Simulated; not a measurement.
A series of runs on P (puckered monolayer).

The cell holds 4 atoms: 4 P. Its edges and angles: a = 4.444 Å, b = 3.283 Å, c = 27.400 Å, α = 90.0°, β = 90.0°, γ = 90.0°. Vacuum lies along c.

```xyz
4
Lattice="4.4444 0.0000 0.0000 0.0000 3.2827 0.0000 0.0000 0.0000 27.4000" Properties=species:S:1:pos:R:3
P     0.3683    0.0000   14.7564
P     1.8539    1.6413   14.7564
P     2.5905    1.6413   12.6436
P     4.0760    0.0000   12.6436
```

The structure was relaxed with PBEsol. The runs that relaxed it are not among those shown. PAW set soft_2, made with PBE.

G0W0 on PBEsol, 6×8×1 mesh, default PAW files, bands and screening cutoff raised together. Program: an electronic-structure code.

```csv
run,1000 / bands,G0W0 gap (eV)
"1933 bands, 165 eV",0.5173,1.527
"496 bands, 66 eV",2.016,1.441
"182 bands, 33 eV",5.495,1.261
```

Fit the values against 1000 / bands by a straight line and predict the withheld run, 1057 bands, 110 eV (1000 / bands = 0.9461). How good is the prediction?

Least squares: the means are x = 2.676 and y = 1.409 eV; Σ(x − x̄)(y − ȳ) = -0.693 and Σ(x − x̄)² = 13.04, so the slope is -0.05314.

G0W0: 1.552 −0.0531 x eV, with an r.m.s. residual of 0.003 eV. It predicts 1.501 eV; the run gave 1.515 eV, a miss of +0.014 eV, 5 % of the range of the series. The prediction is good.

With all rows in place the slope between neighbours lies between -0.06952 and -0.02826, so the series is no line and its intercept is not to be trusted; the two rows nearest to it give 1.542 eV.

Limits: not at the basis limit; coarse mesh for a sheet.

Measured cost of this study's runs, whether or not they are used above (G0W0, PBEsol, P, 4 atoms, k-mesh 6×8×1, cutoff 420 eV, contour deformation), all on 1 × NVIDIA H100 80GB HBM3 (shared by up to 6 runs) with 2 threads of AMD EPYC 7R13 (Zen 3), shared host:

| empty bands | screening cutoff | wall time |
| --- | --- | --- |
| 1047 | 110 eV | 99 s |
| 486 | 66 eV | 35 s |
| 172 | 33 eV | 21 s |
| 1923 | 165 eV | 7.2 min |

[Paths, hosts, dates, memory and timing lines, banners, echoed tables and standing remarks are left out of the program output.]

[Logs are printed without paths, hosts, clocks, repeated set-up lines and the standing remarks that a program may print on its own settings, such as how far it seeks lower states.]

[Runs of the session that timed out or met a known fault of the program may be left out.]

[Cells called generated may have been cut or substituted from an entry of the Crystallography Open Database or the Materials Project.]

[Hosts, paths, dates, database ids (printed as entryN), source tags and the programs' standing remarks are cut or masked in the printed files.]
